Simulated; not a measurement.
## The perfect W wire along [110], 5 atoms a period

What gap, if any, does the W wire along [110], 5 atoms a period have, and how does it change with the functional and under strain?

Calculated with an electronic-structure code; DFT PBE, plane waves, PAW; relaxation of a wire's period, in the first sound run; inputs show where later runs differ.

## (1) The starting structure

The cell holds 5 atoms: 5 W. Cell: a = 9.970 Å, b = 11.283 Å, c = 4.483 Å, α = 90.0°, β = 90.0°, γ = 90.0°. Vacuum lies along a and b. The structure's axis is c.

Coordinates:

```cif
data_structure
_symmetry_space_group_name_H-M 'P 1'
_symmetry_Int_Tables_number 1
_cell_length_a 9.9700
_cell_length_b 11.2830
_cell_length_c 4.4831
_cell_angle_alpha 90.000
_cell_angle_beta 90.000
_cell_angle_gamma 90.000
_cell_volume 504.31
loop_
_atom_site_label
_atom_site_type_symbol
_atom_site_fract_x
_atom_site_fract_y
_atom_site_fract_z
_atom_site_occupancy
W1 W 0.50000 0.50000 0.00000 1
W2 W 0.34102 0.50000 0.50000 1
W3 W 0.50000 0.30134 0.50000 1
W4 W 0.50000 0.69867 0.50000 1
W5 W 0.65898 0.50000 0.50000 1
```

## (2) The relaxed wire

Band widths follow the bond lengths, so the wire is relaxed first. The atoms and the third cell vector are free; the box across stays fixed as vacuum. A Fermi-Dirac smearing is set since the result may be a metal. The pressure printed is a third of the stress's trace over the whole box, vacuum included; only the stress along the axis is relaxed.

input.yaml reads:

```yaml
crystal:
  lattice:
    - [9.97, 0.0, 0.0]
    - [0.0, 11.283, 0.0]
    - [0.0, 0.0, 4.4830569927]
  atoms:
    - { symbol: W, position: [0.5, 0.500002526, 0.0] }
    - { symbol: W, position: [0.341023069, 0.500002526, 0.5] }
    - { symbol: W, position: [0.5, 0.301338297, 0.5] }
    - { symbol: W, position: [0.5, 0.698666755, 0.5] }
    - { symbol: W, position: [0.658976931, 0.500002526, 0.5] }
kpoints:
  mp_grid: { grid: [1, 1, 18] }
scf:
  occupations: { method: fermi_dirac, width: 0.05 }
hamiltonian:
  xc: pbe
relax:
  cell: { fix: [a, b, alpha, beta, gamma] }
  max_steps: 60
```

Run with:

```
> dft run input.yaml --threads 8 --pin off --max-ram 16384MiB --backend cpu --events-out ev --progress --plain --runs-dir out
```

Numbers of over 12 decimals in the logs are rounded to 6 here.

Log:

```text
Engine: dft, aarch64-unknown-linux-gnu
Pseudopotentials: kind: paw
Pseudopotential: W, paw, valence charge 14, recommended cutoff 420 eV (normal), W.paw
Functional definition: PBE
  parameter kappa = 0.804
  parameter beta = 0.066725
  exchange = pbe_x(kappa = kappa, mu = beta*pi^2/3)
  correlation = pbe_c(beta = beta)
Crystal: 5 atoms, lattice volume = 504.306 Å³
Basis set: ecut = 420 eV, 9851 PW (Γ), exchange–correlation on 144×160×60 points (8 copies of the dense FFT grid, shifted against one another)
Bands: 42, of which v1, the nominal top of the filled ones, is band 35 counted from 1 (34 counted from 0)
Symmetry: 8 space group operations
Space group: Pmmm (ITA 47), of the structure as read, at distance tolerance 8.0e-5 Å
k-points: 10 of 18
Non-local potential: W, projectors of the file, l = 0: 3, l = 1: 2, l = 2: 2, l = 3: 1
PAW form: soft (Blöchl's): semilocal exchange-correlation on the pseudo side does not see the compensation charge
PAW one-centre angular grid: W, 590 points (default); XC on 64 Gauss nodes
Initial density: superposition of atomic densities (neutral atoms: chi_scale 0, normalization atom), corrected by the library's trained network
Initial wavefunctions: pseudopotential atomic-orbital guess
Functional: x = pbe(κ = 0.804, μ = 0.219515), c = pbe(β = 0.066725)
SCF iter   1: F=—  HF=-51904.642882 eV  |F-HF|=—  |Δ(HF+E_count)|=         —  Δρ=9.09e-3  dr2=4.52e-1  ethr=1.77e-3  ⟨swp⟩=7.8  Hψ=1645  notcnv=0
preconditioner: auto → LDOS  [metal: Δε(μ)=0.058 eV  Ē_g=2.635 eV  σ=0.050 eV  W_gap=0.27  n_scr=66 (ndim 8)  ℏωp=9.1 eV  f_vac=0.591  D(μ)=7.58/eV (n_scr^D=38)  β→1.0]
SCF iter   2: F=—  HF=-51904.698676 eV  |F-HF|=—  |Δ(HF+E_count)|=   5.58e-2  Δρ=1.10e-2  dr2=1.22e0  ethr=6.45e-4  ⟨swp⟩=4.3  Hψ=1104  notcnv=0  recentre
SCF iter   3: F=—  HF=-51904.581549 eV  |F-HF|=—  |Δ(HF+E_count)|=   1.17e-1  Δρ=3.34e-3  dr2=1.09e-1  ethr=6.45e-4  ⟨swp⟩=3.2  Hψ=707  notcnv=0
SCF iter   4: F=—  HF=-51904.574725 eV  |F-HF|=—  |Δ(HF+E_count)|=   6.82e-3  Δρ=1.02e-3  dr2=9.64e-3  ethr=1.56e-4  ⟨swp⟩=2.0  Hψ=558  notcnv=0
SCF iter   5: F=—  HF=-51904.574437 eV  |F-HF|=—  |Δ(HF+E_count)|=   2.88e-4  Δρ=6.30e-4  dr2=7.36e-3  ethr=1.38e-5  ⟨swp⟩=2.0  Hψ=557  notcnv=0
SCF iter   6: F=—  HF=-51904.574404 eV  |F-HF|=—  |Δ(HF+E_count)|=   3.34e-5  Δρ=1.38e-4  dr2=3.40e-4  ethr=1.05e-5  ⟨swp⟩=2.0  Hψ=462  notcnv=0
SCF iter   7: F=—  HF=-51904.574468 eV  |F-HF|=—  |Δ(HF+E_count)|=   6.36e-5  Δρ=5.17e-5  dr2=2.70e-5  ethr=4.86e-7  ⟨swp⟩=2.3  Hψ=582  notcnv=0
SCF iter   8: F=—  HF=-51904.574349 eV  |F-HF|=—  |Δ(HF+E_count)|=   1.19e-4  Δρ=2.19e-5  dr2=9.43e-6  ethr=3.86e-8  ⟨swp⟩=2.9  Hψ=696  notcnv=0
SCF iter   9: F=—  HF=-51904.574356 eV  |F-HF|=—  |Δ(HF+E_count)|=   7.18e-6  Δρ=9.77e-6  dr2=1.14e-6  ethr=1.35e-8  ⟨swp⟩=2.7  Hψ=594  notcnv=0
SCF iter  10: F=—  HF=-51904.574357 eV  |F-HF|=—  |Δ(HF+E_count)|=   7.78e-7  Δρ=3.94e-6  dr2=3.49e-7  ethr=1.63e-9  ⟨swp⟩=2.8  Hψ=578  notcnv=0
SCF iter  11: F=—  HF=-51904.574357 eV  |F-HF|=—  |Δ(HF+E_count)|=   6.66e-8  Δρ=2.28e-6  dr2=1.08e-7  ethr=4.99e-10  ⟨swp⟩=2.0  Hψ=463  notcnv=0
SCF iter  12: F=-51904.574357 eV  HF=-51904.574357 eV  |F-HF|=3.26e-9  |Δ(HF+E_count)|=   1.36e-9  Δρ=7.20e-7  dr2=7.25e-9  ethr=1.43e-10  ⟨swp⟩=5.1  Hψ=1298  notcnv=0
SCF 1 converged in 12 iterations: F = -51904.574357 eV  dr2 = 7.25e-9
  greatest PAW one-centre occupation: 1.000 electrons in one spin orbital (limit 2), on the W atom at site 0 (counted from 0), in its partial waves of l = 0
relax step   1: F+E_penalty+E_count = -51904.57435678 eV  Δ(F+E_penalty+E_count) = +0.000e0 eV  max|allowed force component| = 6.740e0 eV/Å  Δτ_max = 0.0000 Å  P = -6.969 GPa  Ω = 504.306 Å³  fix = [a, b, alpha, beta, gamma]  reactions: a -4.769, b -9.698 GPa  (12 SCF iters, dr2 threshold 1.00e-7 eV, accepted)
Crystal: 5 atoms, lattice volume = 499.215 Å³
Basis set: ecut = 420 eV, 9791 PW (Γ), exchange–correlation on 144×160×60 points (8 copies of the dense FFT grid, shifted against one another)
Initial density: handed on by an earlier stage of this run
Initial wavefunctions: those handed on with the density
SCF iter   1: F=—  HF=-51908.260746 eV  |F-HF|=—  |Δ(HF+E_count)|=         —  Δρ=1.48e-2  dr2=3.14e0  ethr=3.10e-3  ⟨swp⟩=12.9  Hψ=1823  notcnv=0
preconditioner: auto → LDOS  [metal: Δε(μ)=0.094 eV  Ē_g=3.313 eV  σ=0.050 eV  W_gap=0.42  n_scr=66 (ndim 8)  ℏωp=9.1 eV  f_vac=0.627  D(μ)=3.90/eV (n_scr^D=10)  β→1.0]
SCF iter   2: F=—  HF=-51909.048296 eV  |F-HF|=—  |Δ(HF+E_count)|=   7.88e-1  Δρ=2.30e-2  dr2=1.54e1  ethr=3.10e-3  ⟨swp⟩=4.5  Hψ=1049  notcnv=0  recentre
SCF iter   3: F=—  HF=-51907.924435 eV  |F-HF|=—  |Δ(HF+E_count)|=    1.12e0  Δρ=6.37e-3  dr2=6.42e-1  ethr=3.10e-3  ⟨swp⟩=3.1  Hψ=948  notcnv=0
SCF iter   4: F=—  HF=-51907.869622 eV  |F-HF|=—  |Δ(HF+E_count)|=   5.48e-2  Δρ=1.31e-3  dr2=2.81e-2  ethr=9.17e-4  ⟨swp⟩=2.3  Hψ=548  notcnv=0
SCF iter   5: F=—  HF=-51907.868077 eV  |F-HF|=—  |Δ(HF+E_count)|=   1.54e-3  Δρ=3.75e-4  dr2=1.34e-3  ethr=4.02e-5  ⟨swp⟩=2.2  Hψ=610  notcnv=0
SCF iter   6: F=—  HF=-51907.868352 eV  |F-HF|=—  |Δ(HF+E_count)|=   2.75e-4  Δρ=2.08e-4  dr2=5.83e-4  ethr=1.91e-6  ⟨swp⟩=2.3  Hψ=572  notcnv=0
SCF iter   7: F=—  HF=-51907.868383 eV  |F-HF|=—  |Δ(HF+E_count)|=   3.10e-5  Δρ=6.09e-5  dr2=3.65e-5  ethr=8.32e-7  ⟨swp⟩=2.0  Hψ=535  notcnv=0
SCF iter   8: F=—  HF=-51907.868270 eV  |F-HF|=—  |Δ(HF+E_count)|=   1.12e-4  Δρ=2.43e-5  dr2=7.51e-6  ethr=5.21e-8  ⟨swp⟩=2.2  Hψ=592  notcnv=0
SCF iter   9: F=—  HF=-51907.868277 eV  |F-HF|=—  |Δ(HF+E_count)|=   6.29e-6  Δρ=1.06e-5  dr2=1.25e-6  ethr=1.07e-8  ⟨swp⟩=2.6  Hψ=601  notcnv=0
SCF iter  10: F=-51907.868277 eV  HF=-51907.868277 eV  |F-HF|=3.85e-8  |Δ(HF+E_count)|=   4.49e-7  Δρ=2.69e-6  dr2=6.41e-8  ethr=7.14e-10  ⟨swp⟩=5.8  Hψ=1570  notcnv=0
SCF 2 converged in 10 iterations: F = -51907.868277 eV  dr2 = 6.41e-8
relax step   2: F+E_penalty+E_count = -51907.86827707 eV  Δ(F+E_penalty+E_count) = -3.294e0 eV  max|allowed force component| = 4.330e0 eV/Å  Δτ_max = 0.1950 Å  P = -3.625 GPa  Ω = 499.215 Å³  energy of the carried Pulay correction = +2.554e-4 eV  fix = [a, b, alpha, beta, gamma]  reactions: a -1.386, b -5.670 GPa  (10 SCF iters, dr2 threshold 5.00e-7 eV, accepted)
Crystal: 5 atoms, lattice volume = 494.632 Å³
Basis set: ecut = 420 eV, 9659 PW (Γ), exchange–correlation on 144×160×60 points (8 copies of the dense FFT grid, shifted against one another)
SCF iter   1: F=—  HF=-51909.036515 eV  |F-HF|=—  |Δ(HF+E_count)|=         —  Δρ=1.45e-2  dr2=2.18e0  ethr=3.10e-3  ⟨swp⟩=11.1  Hψ=1778  notcnv=0
[...]
SCF iter   5: F=—  HF=-51908.760006 eV  |F-HF|=—  |Δ(HF+E_count)|=   3.28e-3  Δρ=4.17e-4  dr2=1.74e-3  ethr=2.44e-5  ⟨swp⟩=2.0  Hψ=639  notcnv=0
SCF iter   6: F=—  HF=-51908.760055 eV  |F-HF|=—  |Δ(HF+E_count)|=   4.84e-5  Δρ=1.62e-4  dr2=2.96e-4  ethr=2.48e-6  ⟨swp⟩=2.0  Hψ=560  notcnv=0
SCF iter   7: F=—  HF=-51908.759892 eV  |F-HF|=—  |Δ(HF+E_count)|=   1.63e-4  Δρ=4.94e-5  dr2=2.19e-5  ethr=4.22e-7  ⟨swp⟩=2.0  Hψ=560  notcnv=0
SCF iter   8: F=—  HF=-51908.759897 eV  |F-HF|=—  |Δ(HF+E_count)|=   4.79e-6  Δρ=1.28e-5  dr2=1.09e-6  ethr=3.13e-8  ⟨swp⟩=2.0  Hψ=592  notcnv=0
SCF iter   9: F=-51908.759898 eV  HF=-51908.759898 eV  |F-HF|=2.22e-7  |Δ(HF+E_count)|=   8.70e-7  Δρ=4.99e-6  dr2=3.14e-7  ethr=7.14e-10  ⟨swp⟩=5.8  Hψ=1626  notcnv=0
SCF 3 converged in 9 iterations: F = -51908.759898 eV  dr2 = 3.14e-7
relax step   3: F+E_penalty+E_count = -51908.75989752 eV  Δ(F+E_penalty+E_count) = -8.916e-1 eV  max|allowed force component| = 8.701e-1 eV/Å  Δτ_max = 0.1949 Å  P = -0.076 GPa  Ω = 494.632 Å³  energy of the carried Pulay correction = +4.890e-4 eV  fix = [a, b, alpha, beta, gamma]  reactions: a +0.631, b +1.090 GPa  (9 SCF iters, dr2 threshold 5.00e-7 eV, accepted)
[...]
relax step   4: F+E_penalty+E_count = -51908.99686009 eV  Δ(F+E_penalty+E_count) = -2.370e-1 eV  max|allowed force component| = 2.140e-1 eV/Å  Δτ_max = 0.0554 Å  P = -0.336 GPa  Ω = 469.616 Å³  energy of the carried Pulay correction = +1.831e-3 eV  fix = [a, b, alpha, beta, gamma]  reactions: a -0.160, b -0.254 GPa  (9 SCF iters, dr2 threshold 5.00e-7 eV, accepted)
[...]
relax step   5: F+E_penalty+E_count = -51909.00674450 eV  Δ(F+E_penalty+E_count) = -9.884e-3 eV  max|allowed force component| = 2.114e-1 eV/Å  Δτ_max = 0.0027 Å  P = +0.195 GPa  Ω = 462.580 Å³  energy of the carried Pulay correction = +2.230e-3 eV  fix = [a, b, alpha, beta, gamma]  reactions: a +0.263, b +0.134 GPa  (8 SCF iters, dr2 threshold 5.00e-7 eV, accepted)
[...]
relax step   6: F+E_penalty+E_count = -51909.00435995 eV  Δ(F+E_penalty+E_count) = +2.385e-3 eV  max|allowed force component| = 1.823e-1 eV/Å  Δτ_max = 0.0286 Å  P = +0.048 GPa  Ω = 462.026 Å³  energy of the carried Pulay correction = +2.262e-3 eV  fix = [a, b, alpha, beta, gamma]  (8 SCF iters, dr2 threshold 5.00e-7 eV, rejected (line search))
[...]
relax step   7: F+E_penalty+E_count = -51909.00868362 eV  Δ(F+E_penalty+E_count) = -1.939e-3 eV  max|allowed force component| = 1.742e-2 eV/Å  Δτ_max = 0.0120 Å  P = +0.014 GPa  Ω = 462.627 Å³  energy of the carried Pulay correction = +2.227e-3 eV  fix = [a, b, alpha, beta, gamma]  reactions: a +0.031, b +0.034 GPa  (13 SCF iters, accepted)
[...]
relax step   8: F+E_penalty+E_count = -51909.00867159 eV  Δ(F+E_penalty+E_count) = +1.203e-5 eV  max|allowed force component| = 2.267e-2 eV/Å  Δτ_max = 0.0031 Å  P = +0.022 GPa  Ω = 462.528 Å³  energy of the carried Pulay correction = +2.233e-3 eV  fix = [a, b, alpha, beta, gamma]  (8 SCF iters, dr2 threshold 1.90e-8 eV, rejected (line search))
[...]
relax step   9: F+E_penalty+E_count = -51909.00873255 eV  Δ(F+E_penalty+E_count) = -4.893e-5 eV  max|allowed force component| = 7.805e-4 eV/Å  Δτ_max = 0.0016 Å  P = +0.022 GPa  Ω = 462.568 Å³  energy of the carried Pulay correction = +2.231e-3 eV  fix = [a, b, alpha, beta, gamma]  reactions: a +0.048, b +0.017 GPa  (10 SCF iters, accepted)
Initial wavefunctions: pseudopotential atomic-orbital guess (no wavefunctions were taken with the density)
iter 1 solved again at ethr=2.55e-7 eV; its pass at ethr=3.10e-3 eV (dr2=1.79e-4 eV) is discarded
SCF iter   1: F=—  HF=-51909.006611 eV  |F-HF|=—  |Δ(HF+E_count)|=         —  Δρ=9.51e-5  dr2=5.50e-6  ethr=2.55e-7  ⟨swp⟩=5.0  Hψ=3152  notcnv=0
preconditioner: auto → LDOS  [metal: Δε(μ)=0.022 eV  Ē_g=3.415 eV  σ=0.050 eV  W_gap=0.11  n_scr=62 (ndim 8)  ℏωp=9.5 eV  f_vac=0.630  D(μ)=8.39/eV (n_scr^D=48)  β→1.0]
SCF iter   2: F=—  HF=-51909.006674 eV  |F-HF|=—  |Δ(HF+E_count)|=   6.23e-5  Δρ=9.64e-6  dr2=2.08e-7  ethr=7.86e-9  ⟨swp⟩=2.0  Hψ=783  notcnv=0
SCF iter   3: F=—  HF=-51909.006674 eV  |F-HF|=—  |Δ(HF+E_count)|=   6.62e-8  Δρ=2.68e-6  dr2=3.08e-8  ethr=2.97e-10  ⟨swp⟩=2.0  Hψ=789  notcnv=0
SCF iter   4: F=—  HF=-51909.006674 eV  |F-HF|=—  |Δ(HF+E_count)|=   1.15e-8  Δρ=4.09e-7  dr2=2.18e-9  ethr=4.40e-11  ⟨swp⟩=2.0  Hψ=743  notcnv=0
SCF iter   5: F=—  HF=-51909.006674 eV  |F-HF|=—  |Δ(HF+E_count)|=  2.84e-10  Δρ=2.22e-7  dr2=6.91e-10  ethr=3.12e-12  ⟨swp⟩=3.1  Hψ=815  notcnv=0
SCF iter   6: F=—  HF=-51909.006674 eV  |F-HF|=—  |Δ(HF+E_count)|=  3.64e-11  Δρ=1.25e-7  dr2=1.65e-10  ethr=1.00e-12  ⟨swp⟩=2.0  Hψ=563  notcnv=0
SCF iter   7: F=-51909.006674 eV  HF=-51909.006674 eV  |F-HF|=5.82e-11  |Δ(HF+E_count)|=  1.46e-11  Δρ=5.03e-8  dr2=3.30e-11  ethr=1.00e-12  ⟨swp⟩=5.4  Hψ=1505  notcnv=0
SCF 10 converged in 7 iterations: F = -51909.006674 eV  dr2 = 3.30e-11
relax step  10: F+E_penalty+E_count = -51909.00667355 eV  Δ(F+E_penalty+E_count) = +2.059e-3 eV  max|allowed force component| = 1.481e-3 eV/Å  Δτ_max = 0.0000 Å  P = +0.022 GPa  Ω = 462.568 Å³  fix = [a, b, alpha, beta, gamma]  reactions: a +0.050, b +0.019 GPa  stress off target by 2.93e-3 GPa on what of the cell is left free  SCF on the basis re-selected at this cell (its energy is not comparable with the rows above)  (7 SCF iters)
basis re-selected at this cell: Δ(F+E_penalty+E_count) = +2.059e-3 eV, ΔP = +0.000 GPa vs the last step (what re-selecting the basis moved, of the pressure what is left beyond the Pulay correction that the steps carried, after the strain that the cell walked since its last selection, with what the two solves' SCF thresholds leave and, on support functions, any second-order correction that the steps lacked; it is no m [...]
SCF converged after 7 iterations
Free energy (F): -51909.006674 eV
Harris-Foulkes:  -51909.006674 eV  (|F-HF|=5.82e-11)
Internal energy: -51908.935952 eV  (E = F + TS)
E sigma→0 (E₀):  -51908.971313 eV
Entropy (-TS):   -0.070722 eV (-14.144 meV/atom)
Fermi energy:    1.396662 eV
--- Per-component energies (eV) ---
  E_band       = -1877.148029
  E_kinetic    = 2234.497165
  E_local      = -22695.918555  (includes V_loc(G=0)·N_el)
  E_nonlocal   = 23.994646
  E_hartree    = 10180.638042
  E_xc         = -1318.956516
  E_vxc        = -1173.065153  (∫ρ·V_xc dr)
  E_paw        = -42816.251427  (= ΣΔE_a)
  E_vpaw       = -627.931987  (= ΣTr[D̂ρ^β])
  E_aug_tail   = -0.000303  (compensation charges beyond the density's cutoff)
  E_ewald      = 2483.060996
  E_smearing   = -0.070722  (= −TS)
  E_closure    = -0.000000  (closes the sum)
  Σ components = -51909.006674   (vs F -51909.006674, Δ=0.00e0)
--- Forces (eV/Å), atoms counted from 1 ---
  atom   1  W     -0.00000000     0.00000000     0.00000000
  atom   2  W     -0.00148099    -0.00000000    -0.00000000
  atom   3  W      0.00000000     0.00008911     0.00000000
  atom   4  W     -0.00000000    -0.00008911    -0.00000000
  atom   5  W      0.00148099     0.00000000     0.00000000
  max |Σ_I F_I| component: 2.17e-19 eV/Å
--- Stress (GPa, compression-positive) ---
        0.050116      -0.000000       0.000000
       -0.000000       0.019209       0.000000
        0.000000       0.000000      -0.002930
  P = ⅓ Tr σ = 0.0221 GPa (0.221 kbar)
--- Relaxed structure (9 steps of the walk, 7 accepted, 1 SCFs on fresh bases) ---
  F+E_penalty+E_count = -51909.00667355 eV   max|allowed force component| = 1.481e-3 eV/Å   (the final SCF, on the basis selected at the relaxed cell)
  cell:  # Å, volume = 462.5675 Å³
    - [9.97, 0, 0]
    - [0, 11.283, 0]
    - [0, 0, 4.112021]
  atoms:
    - { symbol: W, position: [0.5, 0.500002526, 0] }
    - { symbol: W, position: [0.347619, 0.500002526, 0.5] }
    - { symbol: W, position: [0.5, 0.333363, 0.5] }
    - { symbol: W, position: [0.5, 0.666642, 0.5] }
    - { symbol: W, position: [0.652381, 0.500002526, 0.5] }
```

The job ended after 17 s (8 threads of Arm Neoverse V2, shared host; peak memory 1.2 GiB).

Step by step:

| step | energy less that of the first step (eV) | largest force component (eV/Å) | pressure (GPa) | volume (Å³) |
| --- | --- | --- | --- | --- |
| 1 | 0.0000 | 6.7397 | -6.97 | 504.31 |
| 2 | -3.2939 | 4.3300 | -3.62 | 499.21 |
| 3 | -4.1855 | 0.8701 | -0.08 | 494.63 |
| 4 | -4.4225 | 0.2140 | -0.34 | 469.62 |
| 5 | -4.4324 | 0.2114 | 0.20 | 462.58 |
| 6 | -4.4300 | 0.1823 | 0.05 | 462.03 |
| 7 | -4.4343 | 0.0174 | 0.01 | 462.63 |
| 8 | -4.4343 | 0.0227 | 0.02 | 462.53 |
| 9 | -4.4344 | 0.0008 | 0.02 | 462.57 |
| 10* | -4.4323 | 0.0015 | 0.02 | 462.57 |

Relaxation steps marked * repeat the geometry before them on a plane-wave basis chosen anew for their cell, so energy and pressure can jump there. Relaxation steps 6, 8 were tried and not accepted.

The run keeps the 8 symmetry operations that it works with, so distortions that break them were not tested.

| cell as run | before | after | change |
| --- | --- | --- | --- |
| c (Å) | 4.483 | 4.112 | -8.3 % |

The atoms that moved most (Å, along periodic axes as changes of fractional coordinates times the final cell, across vacuum about the mean position):

| atom | dx | dy | dz | length |
| --- | --- | --- | --- | --- |
| W3 | 0.000 | 0.361 | 0.000 | 0.361 |
| W4 | 0.000 | -0.361 | 0.000 | 0.361 |
| W2 | 0.066 | 0.000 | 0.000 | 0.066 |
| W5 | -0.066 | 0.000 | 0.000 | 0.066 |

Numbers from this step:

```yaml
energy_at_zero_smearing: -51908.9713 eV
cell_length_along_the_wire: 4.112 Å
```

The cell's length comes to 4.112 Å with spin left out.

[end of part 1 of 3]

[Logs are printed without paths, hosts, clocks, repeated set-up lines and the standing remarks that a program may print on its own settings, such as how far it seeks lower states.]

[Hosts, paths, dates, database ids (printed as entryN), source tags and the programs' standing remarks are cut or masked in the printed files.]
